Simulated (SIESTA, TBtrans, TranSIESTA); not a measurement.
**Pd(111) with the stacking steps - + -: electron transport**

A study of how the conductance of Pd(111) with the stacking steps - + - changes with the level of theory. The current runs along the third cell vector; the first and last atoms are layers of the leads.

Method: PBE, numerical atomic orbitals (DZP), PseudoDojo norm-conserving files converted to PSML; other levels are named step by step, in the first sound run; inputs show where later runs differ, in SIESTA 5.4.2, TranSIESTA 5.4.2 and TBtrans 5.4.2.

This is a report of a sequence of runs, with most program output left out.

In doubt: a PseudoDojo file used here is known to give poor structures and forces, which bears on pressures, cells, forces and phonons.

### 1. Set-up

The cell holds 16 atoms: 16 Pd. Cell: a = 2.786 Å, b = 2.786 Å, c = 36.396 Å, α = 90.0°, β = 90.0°, γ = 60.0°. Regions: left electrode layer, 3 atoms (3 Pd); scattering region, 10 atoms (10 Pd); right electrode layer, 3 atoms (3 Pd). The structure's axis is c.

Coordinates:

```xyz
16
Lattice="2.7860 0.0000 0.0000 1.3930 2.4127 0.0000 0.0000 0.0000 36.3962" Properties=species:S:1:pos:R:3 pbc="T T T"
Pd    0.0000    0.0000    1.1374
Pd    1.3930    0.8042    3.4121
Pd    2.7860    1.6085    5.6869
Pd    0.0000    0.0000    7.9617
Pd    1.3930    0.8042   10.2364
Pd    2.7860    1.6085   12.5112
Pd    1.3930    0.8042   14.7859
Pd    2.7860    1.6085   17.0607
Pd    1.3930    0.8042   19.3355
Pd    2.7860    1.6085   21.6102
Pd    0.0000    0.0000   23.8850
Pd    1.3930    0.8042   26.1597
Pd    2.7860    1.6085   28.4345
Pd    0.0000    0.0000   30.7093
Pd    1.3930    0.8042   32.9840
Pd    2.7860    1.6085   35.2588
```

### 2. The electrode

First the electrode alone: a periodic run of one principal layer, saved for the self-energies. Its Fermi level is the reference for all that follows.

File ELEC.fdf:

```
SystemLabel ELEC
NumberOfAtoms 3
NumberOfSpecies 1
%block ChemicalSpeciesLabel
  1 46 Pd
%endblock ChemicalSpeciesLabel
LatticeConstant 1.0 Ang
%block LatticeVectors
  2.786001 0.000000 0.000000
  1.393000 2.412747 0.000000
  0.000000 0.000000 6.824280
%endblock LatticeVectors
AtomicCoordinatesFormat Ang
%block AtomicCoordinatesAndAtomicSpecies
  0.000000 0.000000 1.137380 1
  1.393000 0.804249 3.412140 1
  2.786001 1.608498 5.686900 1
%endblock AtomicCoordinatesAndAtomicSpecies
XC.Functional GGA
XC.Authors PBE
PAO.BasisSize DZP
PAO.EnergyShift 0.01 Ry
PAO.SplitNorm 0.15
Mesh.Cutoff 300 Ry
ElectronicTemperature 300 K
Spin non-polarized
MaxSCFIterations 200
SCF.MustConverge true
SCF.DM.Tolerance 0.0001
SCF.H.Tolerance 0.001 eV
SCF.Mixer.Method Pulay
SCF.Mixer.Weight 0.05
SCF.Mixer.History 10
WriteMullikenPop 1
%block kgrid.MonkhorstPack
  10 0 0 0.0
  0 10 0 0.0
  0 0 14 0.0
%endblock kgrid.MonkhorstPack
Diag.ParallelOverK true
TS.HS.Save true
TS.DE.Save true
```

On the command line:

```console
OMP_NUM_THREADS=1 mpirun -n 4 siesta ELEC.fdf > dzp.lead.out
```

Wall time 11 s (4 MPI ranks of Arm Neoverse V1, shared host); peak memory 0.67 GiB.

Numbers from this step:

```yaml
free_energy: -11057.6030 eV
fermi_energy: -5.537 eV
orbitals: 57
largest_coupling_past_the_next_principal_layer: 0 eV
```

SIESTA lists orbital radii in bohr. The longest on the lead's atoms, 7.50 bohr, is 3.97 Å, so two such orbitals overlap up to 7.94 Å; the nearest atoms of layers two apart are 9.24 Å apart. The projectors of the pseudopotentials let the Hamiltonian reach a little farther than the overlap.

The open system couples each principal layer to its neighbours alone. The stored Hamiltonian has no element past the next layer.

### 3. Self-consistent junction, 0 V, case PBE, DZP

This step: PBE, numerical atomic orbitals (DZP), PseudoDojo norm-conserving files converted to PSML; open system by non-equilibrium Green functions (TranSIESTA 5.4.2).

Now the junction itself. A periodic cycle gives a start, then the density is found from Green functions with open boundaries, summed on a complex contour that starts below the deepest valence shell.

File DEV.fdf:

```
SystemLabel DEV
NumberOfAtoms 16
NumberOfSpecies 1
%block ChemicalSpeciesLabel
  1 46 Pd
%endblock ChemicalSpeciesLabel
LatticeConstant 1.0 Ang
%block LatticeVectors
  2.786001 0.000000 0.000000
  1.393000 2.412747 0.000000
  0.000000 0.000000 36.396161
%endblock LatticeVectors
AtomicCoordinatesFormat Ang
%block AtomicCoordinatesAndAtomicSpecies
  0.000000 0.000000 1.137380 1
  1.393000 0.804249 3.412140 1
  2.786001 1.608498 5.686900 1
  0.000000 0.000000 7.961660 1
  1.393000 0.804249 10.236420 1
  2.786001 1.608498 12.511180 1
  1.393000 0.804249 14.785940 1
  2.786001 1.608498 17.060700 1
  1.393000 0.804249 19.335461 1
  2.786001 1.608498 21.610221 1
  0.000000 0.000000 23.884981 1
  1.393000 0.804249 26.159741 1
  2.786001 1.608498 28.434501 1
  0.000000 0.000000 30.709261 1
  1.393000 0.804249 32.984021 1
  2.786001 1.608498 35.258781 1
%endblock AtomicCoordinatesAndAtomicSpecies
XC.Functional GGA
XC.Authors PBE
PAO.BasisSize DZP
PAO.EnergyShift 0.01 Ry
PAO.SplitNorm 0.15
Mesh.Cutoff 300 Ry
ElectronicTemperature 300 K
Spin non-polarized
MaxSCFIterations 200
SCF.MustConverge true
SCF.DM.Tolerance 0.002
SCF.H.Tolerance 0.03 eV
TS.SCF.DM.Tolerance 0.0001
TS.SCF.H.Tolerance 2.205e-04 Ry
SCF.Mixer.Method Pulay
SCF.Mixer.Weight 0.05
SCF.Mixer.History 10
WriteMullikenPop 1
%block kgrid.MonkhorstPack
  10 0 0 0.0
  0 10 0 0.0
  0 0 2 0.0
%endblock kgrid.MonkhorstPack
%block TS.Elecs
  Left
  Right
%endblock TS.Elecs
%block TS.Elec.Left
  HS ELEC.TSHS
  DM-init bulk
  chemical-potential Left
  semi-inf-direction -A3
  electrode-position 1
  bulk true
  Eta 0.0001 eV
  Out-of-core true
  tbt.Out-of-core false
%endblock TS.Elec.Left
%block TS.Elec.Right
  HS ELEC.TSHS
  DM-init bulk
  chemical-potential Right
  semi-inf-direction +A3
  electrode-position end -1
  bulk true
  Eta 0.0001 eV
  Out-of-core true
  tbt.Out-of-core false
%endblock TS.Elec.Right
%block TS.ChemPots
  Left
  Right
%endblock TS.ChemPots
%block TS.ChemPot.Left
  mu V/2
  contour.eq
    begin
      C-Left
      T-Left
    end
%endblock TS.ChemPot.Left
%block TS.Contour.C-Left
  part circle
  from -110.0 eV + V/2 to -10 kT + V/2
  points 40
  method g-legendre
%endblock TS.Contour.C-Left
%block TS.Contour.T-Left
  part tail
  from prev to inf
  points 10
  method g-fermi
%endblock TS.Contour.T-Left
%block TS.ChemPot.Right
  mu -V/2
  contour.eq
    begin
      C-Right
      T-Right
    end
%endblock TS.ChemPot.Right
%block TS.Contour.C-Right
  part circle
  from -110.0 eV - V/2 to -10 kT - V/2
  points 40
  method g-legendre
%endblock TS.Contour.C-Right
%block TS.Contour.T-Right
  part tail
  from prev to inf
  points 10
  method g-fermi
%endblock TS.Contour.T-Right
TS.Elecs.Neglect.Principal true
TS.Contours.Eq.Pole 2.5 eV
%block TS.Contours.nEq
  neq
%endblock TS.Contours.nEq
%block TS.Contour.nEq.neq
  part line
  from -|V|/2 - 5 kT to |V|/2 + 5 kT
  delta 0.02 eV
  method mid-rule
%endblock TS.Contour.nEq.neq
Diag.ParallelOverK true
SaveElectrostaticPotential true
DM.UseSaveDM true
SolutionMethod transiesta
TS.Voltage 0 eV
TS.SCF.dQ.Converge false
TS.Contours.nEq.Eta 0.005 eV
```

On the command line:

```console
OMP_NUM_THREADS=1 mpirun -n 4 siesta DEV.fdf > dzp.scf0.out
```

The job ended after 4.4 min (4 MPI ranks; peak memory 1 GiB).

This step gave:

```yaml
orbitals: 304
excess_charge_of_the_open_region: 3.39e-4 e
```

The open region is not held to a fixed charge; it ends 3.4e-4 electron over neutrality, which is small.

### 4. T(E) at 0 V, case PBE, DZP

This step: PBE, numerical atomic orbitals (DZP), PseudoDojo norm-conserving files converted to PSML; open system by non-equilibrium Green functions (TBtrans 5.4.2).

T(E) comes from the Green function of the saved Hamiltonian with both leads attached, energy by energy.

File TBT.fdf:

```
TS.Voltage 0 eV
%block TBT.k
  18 0 0 0.0
  0 18 0 0.0
  0 0 1 0.0
%endblock TBT.k
%block TBT.Contour.line
  from -1.02 eV to 1.02 eV
  delta 0.04 eV
  method mid-rule
%endblock TBT.Contour.line
TBT.T.Bulk true
TBT.DOS.Gf true
TBT.T.Eig 0
TBT.Elecs.Eta 0.0001 eV
%include DEV.fdf
```

On the command line:

```console
OMP_NUM_THREADS=1 mpirun -n 4 tbtrans TBT.fdf > dzp.tbt0.out
```

Elapsed: 53 s, on 4 MPI ranks; peak memory 0.18 GiB.

This step gave:

* transmission at the Fermi level: 0.8878
* open channels of the lead: 1.390
* conductance: 0.8683 G₀
* conductance per area: 1.00e15 S/m²
* thermopower: 23.29 μV/K

One spin. The transmission by energy, zero at the Fermi level:

| energy (eV) | transmission |
| --- | --- |
| -1.000 | 1.39 |
| -0.920 | 1.37 |
| -0.880 | 1.37 |
| -0.800 | 1.46 |
| -0.720 | 1.56 |
| -0.640 | 1.46 |
| -0.600 | 1.52 |
| -0.520 | 1.42 |
| -0.440 | 1.51 |
| -0.360 | 1.46 |
| -0.320 | 1.42 |
| -0.240 | 1.44 |
| -0.160 | 1.32 |
| -0.120 | 1.23 |
| -0.040 | 0.972 |
| 0.000 | 0.888 |
| 0.040 | 0.752 |
| 0.120 | 0.538 |
| 0.160 | 0.457 |
| 0.240 | 0.406 |
| 0.320 | 0.405 |
| 0.360 | 0.426 |
| 0.440 | 0.495 |
| 0.520 | 0.467 |
| 0.600 | 0.515 |
| 0.640 | 0.516 |
| 0.720 | 0.516 |
| 0.800 | 0.518 |
| 0.880 | 0.522 |
| 0.920 | 0.525 |
| 1.000 | 0.530 |

At the mean Fermi level; k in fractions of b1, b2. Transmission by k, the first 40 of 164 rows:

| k1 | k2 | weight | t |
| --- | --- | --- | --- |
| -0.4444 | 4.30e-17 | 0.006173 | 1.331 |
| -0.3889 | 1.05e-17 | 0.006173 | 1.237 |
| -0.3333 | 1.33e-17 | 0.006173 | 1.742 |
| -0.2778 | -1.48e-18 | 0.006173 | 1.616 |
| -0.2222 | 2.15e-17 | 0.006173 | 1.243 |
| -0.1667 | 6.67e-18 | 0.006173 | 1.02 |
| -0.1111 | 1.08e-17 | 0.006173 | 0.9937 |
| -0.05556 | 5.38e-18 | 0.006173 | 0.9962 |
| 0 | 0 | 0.003086 | 0.9999 |
| 0.5 | 1.16e-19 | 0.003086 | 0.2354 |
| -0.4444 | 0.05556 | 0.006173 | 1.023 |
| -0.3889 | 0.05556 | 0.006173 | 0.884 |
| -0.3333 | 0.05556 | 0.006173 | 0.558 |
| -0.2778 | 0.05556 | 0.006173 | 0.8395 |
| -0.2222 | 0.05556 | 0.006173 | 0.9902 |
| -0.1667 | 0.05556 | 0.006173 | 0.9754 |
| -0.1111 | 0.05556 | 0.006173 | 0.9828 |
| -0.05556 | 0.05556 | 0.006173 | 0.9886 |
| 0 | 0.05556 | 0.006173 | 0.9962 |
| 0.05556 | 0.05556 | 0.006173 | 0.9962 |
| 0.1111 | 0.05556 | 0.006173 | 0.9886 |
| 0.1667 | 0.05556 | 0.006173 | 0.9828 |
| 0.2222 | 0.05556 | 0.006173 | 0.9754 |
| 0.2778 | 0.05556 | 0.006173 | 0.9899 |
| 0.3333 | 0.05556 | 0.006173 | 0.8393 |
| 0.3889 | 0.05556 | 0.006173 | 0.5581 |
| 0.4444 | 0.05556 | 0.006173 | 0.8831 |
| 0.5 | 0.05556 | 0.006173 | 1.025 |
| -0.4444 | 0.1111 | 0.006173 | 0.937 |
| -0.3889 | 0.1111 | 0.006173 | 0.9885 |
| -0.3333 | 0.1111 | 0.006173 | 0.6774 |
| -0.2778 | 0.1111 | 0.006173 | 0.4132 |
| -0.2222 | 0.1111 | 0.006173 | 0.3455 |
| -0.1667 | 0.1111 | 0.006173 | 0.926 |
| -0.1111 | 0.1111 | 0.006173 | 0.9524 |
| -0.05556 | 0.1111 | 0.006173 | 0.9828 |
| 0 | 0.1111 | 0.006173 | 0.9937 |
| 0.05556 | 0.1111 | 0.006173 | 0.9886 |
| 0.1111 | 0.1111 | 0.006173 | 0.9937 |
| 0.1667 | 0.1111 | 0.006173 | 0.9828 |

Mulliken DOS an atom, one spin over height of the atomic layer and energy from the Fermi level.

Ten even steps from '_' (0.07 states/eV) to '@' (1.61 states/eV), each cell a mean:
```
____________________
____________________
____________________
____________________
____________________
____________________
____________________
____________________
....________......::
====--::::--========
****##%%%%##********
@@@@@@@@@@@@@@@@%%%%
@@@@@@@@@@@@@@@@@@@@
################%%%%
******####**********
******####******++++
======++++====--====
++++++++++++++++++++
**++++====++++++++**
++++==----==++++++++
======----========++
++++========++++++++
```
Columns: height of the atomic layer (Å) from 7.96 to 28.4; rows upwards: energy from the Fermi level (eV) from -1 to 1.

One spin. Table of open channels of the lead by energy, zero at the Fermi level:

| energy (eV) | open channels of the lead |
| --- | --- |
| -1.000 | 1.87 |
| -0.920 | 1.76 |
| -0.800 | 1.79 |
| -0.720 | 1.91 |
| -0.600 | 1.87 |
| -0.520 | 1.74 |
| -0.440 | 1.89 |
| -0.320 | 1.91 |
| -0.240 | 2.02 |
| -0.160 | 2.03 |
| -0.040 | 1.58 |
| 0.000 | 1.39 |
| 0.040 | 1.15 |
| 0.160 | 0.872 |
| 0.240 | 0.614 |
| 0.320 | 0.484 |
| 0.440 | 0.521 |
| 0.520 | 0.521 |
| 0.600 | 0.521 |
| 0.720 | 0.521 |
| 0.800 | 0.577 |
| 0.920 | 0.577 |
| 1.000 | 0.577 |

One spin; device region. Density of states, device against energy, zero at the Fermi level; read off at these points:

| energy (eV) | density of states, device (states/eV) |
| --- | --- |
| -1.000 | 9.92 |
| -0.960 | 7.58 |
| -0.880 | 7.08 |
| -0.840 | 8.10 |
| -0.800 | 7.61 |
| -0.720 | 8.53 |
| -0.680 | 9.46 |
| -0.640 | 10.3 |
| -0.560 | 7.35 |
| -0.520 | 7.04 |
| -0.440 | 11.4 |
| -0.400 | 10.3 |
| -0.360 | 11.3 |
| -0.280 | 11.4 |
| -0.240 | 11.5 |
| -0.200 | 13.7 |
| -0.120 | 16.7 |
| -0.080 | 17.6 |
| -0.040 | 13.6 |
| 0.000 | 12.9 |
| 0.040 | 12.9 |
| 0.080 | 9.34 |
| 0.120 | 7.52 |
| 0.200 | 3.38 |
| 0.240 | 2.45 |
| 0.280 | 1.03 |
| 0.360 | 1.64 |
| 0.400 | 1.42 |
| 0.440 | 1.92 |
| 0.520 | 2.53 |
| 0.560 | 1.38 |
| 0.640 | 0.928 |
| 0.680 | 0.857 |
| 0.720 | 0.812 |
| 0.800 | 0.845 |
| 0.840 | 0.867 |
| 0.880 | 0.879 |
| 0.960 | 0.848 |
| 1.000 | 0.818 |

The conductance is 0.868 G0. By hand: With G0 = 2e²/h = 77.48 µS, G = 0.868 × 77.48 µS = 67.3 µS, a resistance of 14.9 kΩ a cell. Mott's formula S = −(π²k²T/3e) d ln T/dE has the factor 7.33 µV/K × eV at 300 K; T(−0.05 eV) = 0.9951 and T(+0.05 eV) = 0.7203 give a slope of -3.23 per eV and S ≈ 23.7 µV/K, against 23.3 from the full integral. Per area that is a resistance of 1.0e-3 Ω µm², or 0.372 fΩ m² once the contact resistance of the lead's 1.383 channels (thermal mean) is taken off.

### 5. Self-consistent junction, 0 V, case periodic cell

This step: PBE, numerical atomic orbitals (DZP), PseudoDojo norm-conserving files converted to PSML; periodic run of the junction (SIESTA 5.4.2).

Changed here: periodic cell. A periodic run needs no contour and no self-energies in its cycle; at zero bias it agrees with the open one where the leads screen well.

Edit DEV.fdf of step 3 so:

```diff
@@ -41,6 +41,4 @@
 SCF.MustConverge true
-SCF.DM.Tolerance 0.002
-SCF.H.Tolerance 0.03 eV
-TS.SCF.DM.Tolerance 0.0001
-TS.SCF.H.Tolerance 2.205e-04 Ry
+SCF.DM.Tolerance 0.0001
+SCF.H.Tolerance 0.001 eV
 SCF.Mixer.Method Pulay
@@ -138,5 +136,3 @@
 DM.UseSaveDM true
-SolutionMethod transiesta
-TS.Voltage 0 eV
-TS.SCF.dQ.Converge false
-TS.Contours.nEq.Eta 0.005 eV
+SolutionMethod diagon
+TS.HS.Save true
```

On the command line:

```console
OMP_NUM_THREADS=1 mpirun -n 4 siesta DEV.fdf > periodic.scf0.out
```

It took 2.2 min on 4 MPI ranks; peak memory 0.99 GiB.

Counted from each run's Fermi level, the end layer's on-site energies lie 0.0027 eV from those of the bulk electrode, a small step on average.

### 6. Transmission at zero bias, case periodic cell

This step: PBE, numerical atomic orbitals (DZP), PseudoDojo norm-conserving files converted to PSML; Hamiltonian of the periodic cell between leads' self-energies (TBtrans 5.4.2).

Edit TBT.fdf of step 4 so:

```diff
@@ -1,2 +1,3 @@
 TS.Voltage 0 eV
+TBT.HS DEV.TSHS
 %block TBT.k
```

On the command line:

```console
OMP_NUM_THREADS=1 mpirun -n 4 tbtrans TBT.fdf > periodic.tbt0.out
```

Elapsed: 54 s, on 4 MPI ranks; peak memory 0.19 GiB.

One spin. Transmission against energy, zero at the Fermi level:

energy (eV), transmission and a bar from the least value:
```
   -1.000       1.39 ##########################
   -0.920       1.37 #########################
   -0.800       1.46 ############################
   -0.720       1.56 ##############################
   -0.600       1.52 #############################
   -0.520       1.42 ##########################
   -0.440       1.51 #############################
   -0.320       1.43 ###########################
   -0.240       1.44 ###########################
   -0.160       1.32 ########################
   -0.040       0.97 ###############
    0.000       0.89 #############
    0.040       0.75 #########
    0.160       0.46 #
    0.240       0.41 
    0.320       0.41 
    0.440       0.49 ##
    0.520       0.47 ##
    0.600       0.52 ###
    0.720       0.52 ###
    0.800       0.52 ###
    0.920       0.53 ###
    1.000       0.53 ###
```

The conductance is 0.868 G0, within 0.5 % of that of the case PBE, DZP. Per area that is a resistance of 1.0e-3 Ω µm², or 0.372 fΩ m² once the contact resistance of the lead's 1.383 channels (thermal mean) is taken off.

### 7. The junction at zero bias, case basis TZP, energy shift 0.002 Ry

This step: PBE, numerical atomic orbitals (TZP), PseudoDojo norm-conserving files converted to PSML; open system by non-equilibrium Green functions (TranSIESTA 5.4.2).

Changed here: basis TZP, energy shift 0.002 Ry. A smaller basis is cheaper as a rule and a larger one more complete; the conductance shows what that is worth. The electrode was run again at this level first.

Edit DEV.fdf of step 5 so:

```diff
@@ -33,4 +33,4 @@
 XC.Authors PBE
-PAO.BasisSize DZP
-PAO.EnergyShift 0.01 Ry
+PAO.BasisSize TZP
+PAO.EnergyShift 0.002 Ry
 PAO.SplitNorm 0.15
@@ -41,4 +41,6 @@
 SCF.MustConverge true
-SCF.DM.Tolerance 0.0001
-SCF.H.Tolerance 0.001 eV
+SCF.DM.Tolerance 0.002
+SCF.H.Tolerance 0.03 eV
+TS.SCF.DM.Tolerance 0.0001
+TS.SCF.H.Tolerance 2.205e-04 Ry
 SCF.Mixer.Method Pulay
@@ -136,3 +138,5 @@
 DM.UseSaveDM true
-SolutionMethod diagon
-TS.HS.Save true
+SolutionMethod transiesta
+TS.Voltage 0 eV
+TS.SCF.dQ.Converge false
+TS.Contours.nEq.Eta 0.005 eV
```

On the command line:

```console
OMP_NUM_THREADS=1 mpirun -n 4 siesta DEV.fdf > long.scf0.out
```

Elapsed: 29 min, on 4 MPI ranks; peak memory 1.6 GiB.

The open region is not held to a fixed charge; it ends 5.3e-4 electron over neutrality, which is small.

### 8. T(E) at 0 V, case basis TZP, energy shift 0.002 Ry

This step: PBE, numerical atomic orbitals (TZP), PseudoDojo norm-conserving files converted to PSML; open system by non-equilibrium Green functions (TBtrans 5.4.2).

Edit TBT.fdf of step 6 so:

```diff
@@ -1,3 +1,2 @@
 TS.Voltage 0 eV
-TBT.HS DEV.TSHS
 %block TBT.k
```

On the command line:

```console
OMP_NUM_THREADS=1 mpirun -n 4 tbtrans TBT.fdf > long.tbt0.out
```

It took 2 min on 4 MPI ranks; peak memory 0.24 GiB.

One spin. The transmission by energy, zero at the Fermi level:

| energy (eV) | transmission |
| --- | --- |
| -1.000 | 1.39 |
| -0.920 | 1.37 |
| -0.880 | 1.36 |
| -0.800 | 1.43 |
| -0.720 | 1.55 |
| -0.640 | 1.46 |
| -0.600 | 1.51 |
| -0.520 | 1.42 |
| -0.440 | 1.49 |
| -0.360 | 1.38 |
| -0.320 | 1.41 |
| -0.240 | 1.43 |
| -0.160 | 1.30 |
| -0.120 | 1.19 |
| -0.040 | 0.963 |
| 0.000 | 0.881 |
| 0.040 | 0.751 |
| 0.120 | 0.532 |
| 0.160 | 0.453 |
| 0.240 | 0.406 |
| 0.320 | 0.405 |
| 0.360 | 0.432 |
| 0.440 | 0.489 |
| 0.520 | 0.481 |
| 0.600 | 0.515 |
| 0.640 | 0.516 |
| 0.720 | 0.516 |
| 0.800 | 0.518 |
| 0.880 | 0.522 |
| 0.920 | 0.526 |
| 1.000 | 0.530 |

The conductance is 0.862 G0, 0.76 % under that of the case PBE, DZP. Per area that is a resistance of 0.00101 Ω µm², or 0.378 fΩ m² once the contact resistance of the lead's 1.380 channels (thermal mean) is taken off.

### 9. The junction at zero bias, case basis TZP

This step: PBE, numerical atomic orbitals (TZP), PseudoDojo norm-conserving files converted to PSML; open system by non-equilibrium Green functions (TranSIESTA 5.4.2).

Changed here: basis TZP. A smaller basis is cheaper as a rule and a larger one more complete; the conductance shows what that is worth. The electrode was run again at this level first.

Edit DEV.fdf of step 7 so:

```diff
@@ -34,3 +34,3 @@
 PAO.BasisSize TZP
-PAO.EnergyShift 0.002 Ry
+PAO.EnergyShift 0.01 Ry
 PAO.SplitNorm 0.15
```

On the command line:

```console
OMP_NUM_THREADS=1 mpirun -n 4 siesta DEV.fdf > tzp.scf0.out
```

Elapsed: 8.5 min, on 4 MPI ranks; peak memory 1.2 GiB.

The open region is not held to a fixed charge; it ends 3.5e-4 electron over neutrality, which is small.

### 10. Transmission at zero bias, case basis TZP

This step: PBE, numerical atomic orbitals (TZP), PseudoDojo norm-conserving files converted to PSML; open system by non-equilibrium Green functions (TBtrans 5.4.2).

TBT.fdf is that of step 8.

On the command line:

```console
OMP_NUM_THREADS=1 mpirun -n 4 tbtrans TBT.fdf > tzp.tbt0.out
```

Run time: 1.8 min. Hardware: 4 MPI ranks; peak memory 0.21 GiB.

One spin. Table of transmission by energy, zero at the Fermi level:

| energy (eV) | transmission |
| --- | --- |
| -1.000 | 1.39 |
| -0.960 | 1.37 |
| -0.880 | 1.37 |
| -0.840 | 1.42 |
| -0.800 | 1.46 |
| -0.720 | 1.54 |
| -0.680 | 1.49 |
| -0.640 | 1.44 |
| -0.560 | 1.46 |
| -0.520 | 1.42 |
| -0.440 | 1.51 |
| -0.400 | 1.42 |
| -0.360 | 1.46 |
| -0.280 | 1.46 |
| -0.240 | 1.44 |
| -0.200 | 1.37 |
| -0.120 | 1.23 |
| -0.080 | 1.06 |
| -0.040 | 0.974 |
| 0.000 | 0.889 |
| 0.040 | 0.754 |
| 0.080 | 0.625 |
| 0.120 | 0.539 |
| 0.200 | 0.411 |
| 0.240 | 0.406 |
| 0.280 | 0.406 |
| 0.360 | 0.436 |
| 0.400 | 0.464 |
| 0.440 | 0.486 |
| 0.520 | 0.486 |
| 0.560 | 0.511 |
| 0.640 | 0.516 |
| 0.680 | 0.516 |
| 0.720 | 0.516 |
| 0.800 | 0.518 |
| 0.840 | 0.520 |
| 0.880 | 0.523 |
| 0.960 | 0.528 |
| 1.000 | 0.530 |

The conductance is 0.870 G0, within 0.5 % of that of the case PBE, DZP. Per area that is a resistance of 1.0e-3 Ω µm², or 0.370 fΩ m² once the contact resistance of the lead's 1.383 channels (thermal mean) is taken off.

(Part 1 of 2 ends here.)

[Logs are printed without paths, hosts, clocks, repeated set-up lines and the standing remarks that a program may print on its own settings, such as how far it seeks lower states.]

[Hosts, paths, dates, database ids (printed as entryN), source tags and the programs' standing remarks are cut or masked in the printed files.]
